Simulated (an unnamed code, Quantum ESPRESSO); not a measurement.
# MgNi3C (Pm-3m): zone-centre phonons, part 2 of 3

Which modes does MgNi3C (Pm-3m) have at the zone centre?

Quantum ESPRESSO 7.5; DFT LDA, scalar-relativistic, plane waves, GBRV ultrasoft pseudopotentials.

So far. Step 2 (A probe with smearing): No gap opens on this mesh, so smearing is kept; the start stands at -11 GPa. Step 4 (Self-consistent run for the response): The cell stands at -0.079 GPa, close enough for phonons. The relaxed cell has a = 3.734 Å (conventional setting).

**5. Zone-centre response**

At q = 0 one unit cell holds all displacements; symmetry groups them into irreducible representations that are solved one by one. With smeared occupations no response to a homogeneous field can be asked.

Input file ph.in:

```
phonons
 &inputph
    prefix='x',
    outdir='./tmp',
    fildyn='g.dyn',
    tr2_ph=1.0d-18,
    alpha_mix(1)=0.4,
    nmix_ph=8,
 /
0.000000000000 0.000000000000 0.000000000000
```

Started as:

```
$ OMP_NUM_THREADS=1 mpirun -n 4 ph.x -nk 4 -in ph.in > ph.out
```

The program printed:

```text
[banners, grids, parts of the stress and lines that vanish by symmetry left out]
[banner, memory and clock lines left out]
Program PHONON v.7.5

     ./tmp/x.save/

     IMPORTANT: XC functional enforced from input :
     Exchange-correlation= PZ
                           (   1   1   0   0   0   0   0)
     Any further DFT definition will be discarded
     Please, verify this is what you really want

     G-vector sticks info

     Check: negative core charge=   -0.000013
     Reading collected, re-writing distributed wavefunctions in ./tmp/

     Number and degeneracy of irreps per q-point
       N         xq(1)         xq(2)         xq(3)   N irreps
       1   0.000000000   0.000000000   0.000000000       5
        3   3   3   3   3

     Calculation of q =    0.0000000   0.0000000   0.0000000

     phonons

     bravais-lattice index     =            0
     lattice parameter (alat)  =       7.0565  a.u.
     unit-cell volume          =     351.3736 (a.u.)^3
     number of atoms/cell      =            5
     number of atomic types    =            3
     kinetic-energy cut-off    =      45.0000  Ry
     charge density cut-off    =     270.0000  Ry
     convergence threshold     =      1.0E-18
     beta                      =       0.4000
     number of iterations used =            8
     Exchange-correlation= PZ
                           (   1   1   0   0   0   0   0)

     celldm(1)=    7.05651  celldm(2)=    0.00000  celldm(3)=    0.00000
     celldm(4)=    0.00000  celldm(5)=    0.00000  celldm(6)=    0.00000

     crystal axes: (cart. coord. in units of alat)
               a(1) = (  1.0000  0.0000  0.0000 )
               a(2) = (  0.0000  1.0000  0.0000 )
               a(3) = (  0.0000  0.0000  1.0000 )

     reciprocal axes: (cart. coord. in units 2 pi/alat)
               b(1) = (  1.0000  0.0000  0.0000 )
               b(2) = (  0.0000  1.0000  0.0000 )
               b(3) = (  0.0000  0.0000  1.0000 )

     Atoms inside the unit cell:

     Cartesian axes

     site n.  atom      mass           positions (alat units)
        1  Mg     24.3050   tau(    1) = (    0.00000    0.00000    0.00000  )
        2  Ni     58.6934   tau(    2) = (    0.00000    0.50000    0.50000  )
        3  Ni     58.6934   tau(    3) = (    0.50000    0.00000    0.50000  )
        4  Ni     58.6934   tau(    4) = (    0.50000    0.50000    0.00000  )
        5  C      12.0110   tau(    5) = (    0.50000    0.50000    0.50000  )

     Computing dynamical matrix for
                    q = (   0.0000000   0.0000000   0.0000000 )

     49 Sym.Ops. (with q -> -q+G )

     G cutoff =  340.5520  (  26193 G-vectors)     FFT grid: ( 40, 40, 40)
     G cutoff =  227.0347  (  14363 G-vectors)  smooth grid: ( 32, 32, 32)

     number of k points=    35  Marzari-Vanderbilt smearing, width (Ry)=  0.0200
                       cart. coord. in units 2pi/alat
        k(    1) = (   0.0000000   0.0000000   0.0000000), wk =   0.0039062
        k(    2) = (   0.0000000   0.0000000   0.1250000), wk =   0.0234375
        k(    3) = (   0.0000000   0.0000000   0.2500000), wk =   0.0234375
        [... further k-points left out ...]

     PseudoPot. # 1 for Mg read from file:
     ./pseudo/Mg.upf
     Pseudo is Ultrasoft, Zval = 10.0
     Using radial grid of  821 points,  7 beta functions with:
                l(1) =   0
                l(2) =   0
                l(3) =   0
                l(4) =   1
                l(5) =   1
                l(6) =   2
                l(7) =   2
     Q(r) pseudized with  8 coefficients,  rinner =    1.200   1.200   1.200
                                                       1.200   1.200

     PseudoPot. # 2 for Ni read from file:
     ./pseudo/Ni.upf
     Pseudo is Ultrasoft + core correction, Zval = 18.0
     Using radial grid of  865 points,  6 beta functions with:
                l(1) =   0
                l(2) =   0
                l(3) =   1
                l(4) =   1
                l(5) =   2
                l(6) =   2
     Q(r) pseudized with 10 coefficients,  rinner =    0.980   0.980   0.980
                                                       0.980   0.980

     PseudoPot. # 3 for C  read from file:
     ./pseudo/C.upf
     Pseudo is Ultrasoft + core correction, Zval =  4.0
     Using radial grid of  721 points,  4 beta functions with:
                l(1) =   0
                l(2) =   0
                l(3) =   1
                l(4) =   1
     Q(r) pseudized with  8 coefficients,  rinner =    1.100   1.100   1.100

     Mode symmetry, O_h (m-3m)  point group:

     Atomic displacements:
     There are    5 irreducible representations

     Representation     1      3 modes -  To be done

     Representation     2      3 modes -  To be done

     Representation     3      3 modes -  To be done

     Representation     4      3 modes -  To be done

     Representation     5      3 modes -  To be done

     Alpha used in Ewald sum =   2.4000

     Representation #   1 modes #   1   2   3

     Self-consistent Calculation
      iter #   1   av.it.:  10.6
      thresh= 1.000E-02 alpha_mix =  0.400 |ddv_scf|^2 =  1.750E-05
      iter #   2   av.it.:  15.8
      thresh= 4.183E-04 alpha_mix =  0.400 |ddv_scf|^2 =  5.574E-07
      iter #   3   av.it.:  16.5
      thresh= 7.466E-05 alpha_mix =  0.400 |ddv_scf|^2 =  7.003E-08
      iter #   4   av.it.:  17.6
      thresh= 2.646E-05 alpha_mix =  0.400 |ddv_scf|^2 =  3.762E-10
      iter #   5   av.it.:  17.8
      thresh= 1.940E-06 alpha_mix =  0.400 |ddv_scf|^2 =  9.391E-12
      iter #   6   av.it.:  18.0
      thresh= 3.064E-07 alpha_mix =  0.400 |ddv_scf|^2 =  1.038E-12
      iter #   7   av.it.:  18.4
      thresh= 1.019E-07 alpha_mix =  0.400 |ddv_scf|^2 =  1.879E-14
      iter #   8   av.it.:  18.6
      thresh= 1.371E-08 alpha_mix =  0.400 |ddv_scf|^2 =  1.556E-16
      iter #   9   av.it.:  17.3
      thresh= 1.247E-09 alpha_mix =  0.400 |ddv_scf|^2 =  2.199E-17
      iter #  10   av.it.:  18.3
      thresh= 4.689E-10 alpha_mix =  0.400 |ddv_scf|^2 =  2.367E-19

     End of self-consistent calculation

     Convergence has been achieved

     Representation #   2 modes #   4   5   6

     Self-consistent Calculation
      iter #   1   av.it.:   9.7
      thresh= 1.000E-02 alpha_mix =  0.400 |ddv_scf|^2 =  8.765E-06
      iter #   2   av.it.:  15.1
      thresh= 2.961E-04 alpha_mix =  0.400 |ddv_scf|^2 =  6.790E-07
      iter #   3   av.it.:  15.6
      thresh= 8.240E-05 alpha_mix =  0.400 |ddv_scf|^2 =  5.628E-08
      iter #   4   av.it.:  16.3
      thresh= 2.372E-05 alpha_mix =  0.400 |ddv_scf|^2 =  9.188E-10
[...]
End of self-consistent calculation

     Convergence has been achieved

     Representation #   3 modes #   7   8   9

     Self-consistent Calculation
[...]
End of self-consistent calculation

     Convergence has been achieved

     Representation #   4 modes #  10  11  12

     Self-consistent Calculation
[...]
End of self-consistent calculation

     Convergence has been achieved

     Representation #   5 modes #  13  14  15

     Self-consistent Calculation
[...]
iter #   3   av.it.:  17.9
      thresh= 9.248E-05 alpha_mix =  0.400 |ddv_scf|^2 =  6.300E-09
      iter #   4   av.it.:  18.9
      thresh= 7.938E-06 alpha_mix =  0.400 |ddv_scf|^2 =  3.553E-11
      iter #   5   av.it.:  18.4
      thresh= 5.961E-07 alpha_mix =  0.400 |ddv_scf|^2 =  5.816E-12
      iter #   6   av.it.:  19.7
      thresh= 2.412E-07 alpha_mix =  0.400 |ddv_scf|^2 =  1.867E-14
      iter #   7   av.it.:  18.4
      thresh= 1.366E-08 alpha_mix =  0.400 |ddv_scf|^2 =  1.341E-16
      iter #   8   av.it.:  18.3
      thresh= 1.158E-09 alpha_mix =  0.400 |ddv_scf|^2 =  4.823E-18
      iter #   9   av.it.:  18.2
      thresh= 2.196E-10 alpha_mix =  0.400 |ddv_scf|^2 =  4.101E-21

     End of self-consistent calculation

     Convergence has been achieved

     Number of q in the star =    1
     List of q in the star:
          1   0.000000000   0.000000000   0.000000000

     Diagonalizing the dynamical matrix

     q = (    0.000000000   0.000000000   0.000000000 )

 **************************************************************************
     freq (    1) =      -0.257068 [THz] =      -8.574876 [cm-1]
     freq (    2) =      -0.257068 [THz] =      -8.574876 [cm-1]
     freq (    3) =      -0.257068 [THz] =      -8.574876 [cm-1]
     freq (    4) =       4.278835 [THz] =     142.726588 [cm-1]
     freq (    5) =       4.278835 [THz] =     142.726588 [cm-1]
     freq (    6) =       4.278835 [THz] =     142.726588 [cm-1]
     freq (    7) =       5.392344 [THz] =     179.869235 [cm-1]
     freq (    8) =       5.392344 [THz] =     179.869235 [cm-1]
     freq (    9) =       5.392344 [THz] =     179.869235 [cm-1]
     freq (   10) =       8.769764 [THz] =     292.527841 [cm-1]
     freq (   11) =       8.769764 [THz] =     292.527841 [cm-1]
     freq (   12) =       8.769764 [THz] =     292.527841 [cm-1]
     freq (   13) =      18.899267 [THz] =     630.411704 [cm-1]
     freq (   14) =      18.899267 [THz] =     630.411704 [cm-1]
     freq (   15) =      18.899267 [THz] =     630.411704 [cm-1]
 **************************************************************************

     Mode symmetry, O_h (m-3m)  point group:

     freq (   1-   3) =         -8.6  [cm-1]   --> T_1u G_15  G_4- I
     freq (   4-   6) =        142.7  [cm-1]   --> T_1u G_15  G_4- I
     freq (   7-   9) =        179.9  [cm-1]   --> T_2u G_25  G_5-
     freq (  10-  12) =        292.5  [cm-1]   --> T_1u G_15  G_4- I
     freq (  13-  15) =        630.4  [cm-1]   --> T_1u G_15  G_4- I
```

This step gave:

| Item | Value |
| --- | --- |
| largest acoustic frequency at the zone centre before the sum rule | -8.57 cm⁻¹ |
| highest optical zone-centre mode (no LO-TO term) | 630.4 cm⁻¹ |
| lowest optical zone-centre mode | 142.7 cm⁻¹ |

The acoustic modes at Γ come out as far as 8.6 cm⁻¹ from zero, where they should vanish, a small numerical error.

**6. Modes with the sum rule**

A rigid shift of the crystal must cost nothing, but grids and finite bases break this; the acoustic sum rule is imposed before the matrix is diagonalised again.

Input file dynmat.in:

```
 &input
    fildyn='g.dyn',
    asr='simple',
    fileig='dynmat.eig',
 /
```

Started as:

```
$ dynmat.x -in dynmat.in > dynmat.out
```

The program printed:

```text
[banner, memory and clock lines left out]
Program DYNMAT v.7.5

     Reading Dynamical Matrix from file g.dyn
     ...Force constants read
     ...epsilon and Z* not read (not found on file)
     A direction for q was not specified:TO-LO splitting will be absent

     Polarizability (A^3 units)
     multiply by 1.000000 for Clausius-Mossotti correction
         0.000000    0.000000    0.000000
         0.000000    0.000000    0.000000
         0.000000    0.000000    0.000000

     IR activities are in (D/A)^2/amu units

# mode   [cm-1]    [THz]      IR
    1     -0.00   -0.0000    0.0000
    2     -0.00   -0.0000    0.0000
    3      0.00    0.0000    0.0000
    4    142.97    4.2860    0.0000
    5    142.97    4.2860    0.0000
    6    142.97    4.2860    0.0000
    7    180.09    5.3989    0.0000
    8    180.09    5.3989    0.0000
    9    180.09    5.3989    0.0000
   10    292.64    8.7730    0.0000
   11    292.64    8.7730    0.0000
   12    292.64    8.7730    0.0000
   13    630.42   18.8996    0.0000
   14    630.42   18.8996    0.0000
   15    630.42   18.8996    0.0000

[end of the log left out, with the tail of the file of modes that dynmat.x writes under the same name]
```

This step gave:

```
lowest optical zone-centre mode : 143.0 cm⁻¹
```

Unit eigenvectors of the mass-weighted matrix after the sum rule; no LO-TO term. The modes at Γ (shares of kinetic energy by element, %):

```csv
mode,frequency (cm⁻¹),symmetry,Mg %,Ni %,C %
1,0.0,acoustic,11,83,6
2,0.0,acoustic,11,83,6
3,0.0,acoustic,11,83,6
4,143.0,T1u,9,77,14
5,143.0,T1u,9,77,14
6,143.0,T1u,9,77,14
7,180.1,T2u,0,100,0
8,180.1,T2u,0,100,0
9,180.1,T2u,0,100,0
10,292.6,T1u,80,20,0
11,292.6,T1u,80,20,0
12,292.6,T1u,80,20,0
13,630.4,T1u,0,20,80
14,630.4,T1u,0,20,80
15,630.4,T1u,0,20,80
```

Displacements in mode 4 (143.0 cm⁻¹), the largest set to 1:
```
Mg1  0.08 -0.22 -0.55
Ni2 -0.13 -0.17 -0.43
Ni3  0.07  0.35 -0.43
Ni4  0.07 -0.17  0.87
C5  -0.15  0.40  1.00
```

Displacements in mode 15 (630.4 cm⁻¹), the largest set to 1:
```
Mg1  0.00  0.00 -0.01
Ni2  0.00  0.00  0.01
Ni3  0.00  0.00  0.01
Ni4  0.00  0.00 -0.22
C5   0.00  0.00  1.00
```

The rule moves no optical mode by more than 0.3 cm⁻¹.

**7. Sum rules set otherwise: a sum rule for molecules or wires on a crystal**

This rule also removes rotations, which suits wires and not a crystal; it is tried to see the harm.

Input file dynmat.in:

```
 &input
    fildyn='g.dyn',
    asr='one-dim',
    fileig='dynmat.eig',
 /
```

Started as:

```
$ dynmat.x -in dynmat.in > dynmat.out
```

The program printed:

```text
[banner, memory and clock lines left out]
Program DYNMAT v.7.5

     Reading Dynamical Matrix from file g.dyn
     ...Force constants read
     ...epsilon and Z* not read (not found on file)
asr rotation axis in 1D system=    3
     Acoustic Sum Rule: || Z*(ASR) - Z*(orig)|| =    0.000000E+00
     Acoustic Sum Rule: ||dyn(ASR) - dyn(orig)||=    1.325543E-01
     A direction for q was not specified:TO-LO splitting will be absent

     Polarizability (A^3 units)
     multiply by 1.000000 for Clausius-Mossotti correction
         0.000000    0.000000    0.000000
         0.000000    0.000000    0.000000
         0.000000    0.000000    0.000000

     IR activities are in (D/A)^2/amu units

# mode   [cm-1]    [THz]      IR
    1     -0.00   -0.0000    0.0000
    2     -0.00   -0.0000    0.0000
    3      0.00    0.0000    0.0000
    4      0.00    0.0000    0.0000
    5    142.72    4.2786    0.0000
    6    142.72    4.2786    0.0000
    7    172.19    5.1622    0.0000
    8    179.87    5.3923    0.0000
    9    179.87    5.3923    0.0000
   10    273.60    8.2024    0.0000
   11    292.50    8.7691    0.0000
   12    292.50    8.7691    0.0000
   13    630.37   18.8981    0.0000
   14    630.37   18.8981    0.0000
   15    641.41   19.2290    0.0000

[end of the log left out, with the tail of the file of modes that dynmat.x writes under the same name]
```

The run ended normally, but on settings that are not sound.

The fault: a sum rule for molecules or wires on a crystal; 1 optical mode is projected out to zero frequency, as if it were a rotation.

For a crystal the rule has to be 'simple' or 'crystal'.

Zone-centre frequencies as printed; negative means imaginary. Modes:

```csv
mode,frequency (cm⁻¹)
1,0
2,0
3,0
4,0
5,142.7
6,142.7
7,172.2
8,179.9
9,179.9
10,273.6
11,292.5
12,292.5
13,630.4
14,630.4
15,641.4
```

**8. Sum rules set otherwise (asr crystal)**

The rule can be imposed in more than one way; the choices should agree where the raw error is small.

Input file dynmat.in:

```
 &input
    fildyn='g.dyn',
    asr='crystal',
    fileig='dynmat.eig',
 /
```

Started as:

```
$ dynmat.x -in dynmat.in > dynmat.out
```

The program printed:

```text
[banner, memory and clock lines left out]
Program DYNMAT v.7.5

     Reading Dynamical Matrix from file g.dyn
     ...Force constants read
     ...epsilon and Z* not read (not found on file)
     Acoustic Sum Rule: || Z*(ASR) - Z*(orig)|| =    0.000000E+00
     Acoustic Sum Rule: ||dyn(ASR) - dyn(orig)||=    5.588575E-04
     A direction for q was not specified:TO-LO splitting will be absent

     Polarizability (A^3 units)
     multiply by 1.000000 for Clausius-Mossotti correction
         0.000000    0.000000    0.000000
         0.000000    0.000000    0.000000
         0.000000    0.000000    0.000000

     IR activities are in (D/A)^2/amu units

# mode   [cm-1]    [THz]      IR
    1     -0.00   -0.0000    0.0000
    2     -0.00   -0.0000    0.0000
    3      0.00    0.0000    0.0000
    4    142.72    4.2786    0.0000
    5    142.72    4.2786    0.0000
    6    142.72    4.2786    0.0000
    7    179.87    5.3923    0.0000
    8    179.87    5.3923    0.0000
    9    179.87    5.3923    0.0000
   10    292.50    8.7691    0.0000
   11    292.50    8.7691    0.0000
   12    292.50    8.7691    0.0000
   13    630.37   18.8981    0.0000
   14    630.37   18.8981    0.0000
   15    630.37   18.8981    0.0000

[end of the log left out, with the tail of the file of modes that dynmat.x writes under the same name]
```

Numbers from this step:

| Item | Value |
| --- | --- |
| lowest optical zone-centre mode | 142.7 cm⁻¹ |

Zone-centre frequencies as printed; negative means imaginary. Modes:

```csv
mode,frequency (cm⁻¹)
1,0
2,0
3,0
4,142.7
5,142.7
6,142.7
7,179.9
8,179.9
9,179.9
10,292.5
11,292.5
12,292.5
13,630.4
14,630.4
15,630.4
```

Against the first rule no mode moves by more than 0.3 cm⁻¹.

(Continued in part 3 of 3.)

[Host names and launcher messages were left out of these logs when they were recorded.]

[Logs are printed without paths, hosts, clocks, repeated set-up lines and the standing remarks that a program may print on its own settings, such as how far it seeks lower states.]

[Hosts, paths, dates, database ids (printed as entryN), source tags and the programs' standing remarks are cut or masked in the printed files.]
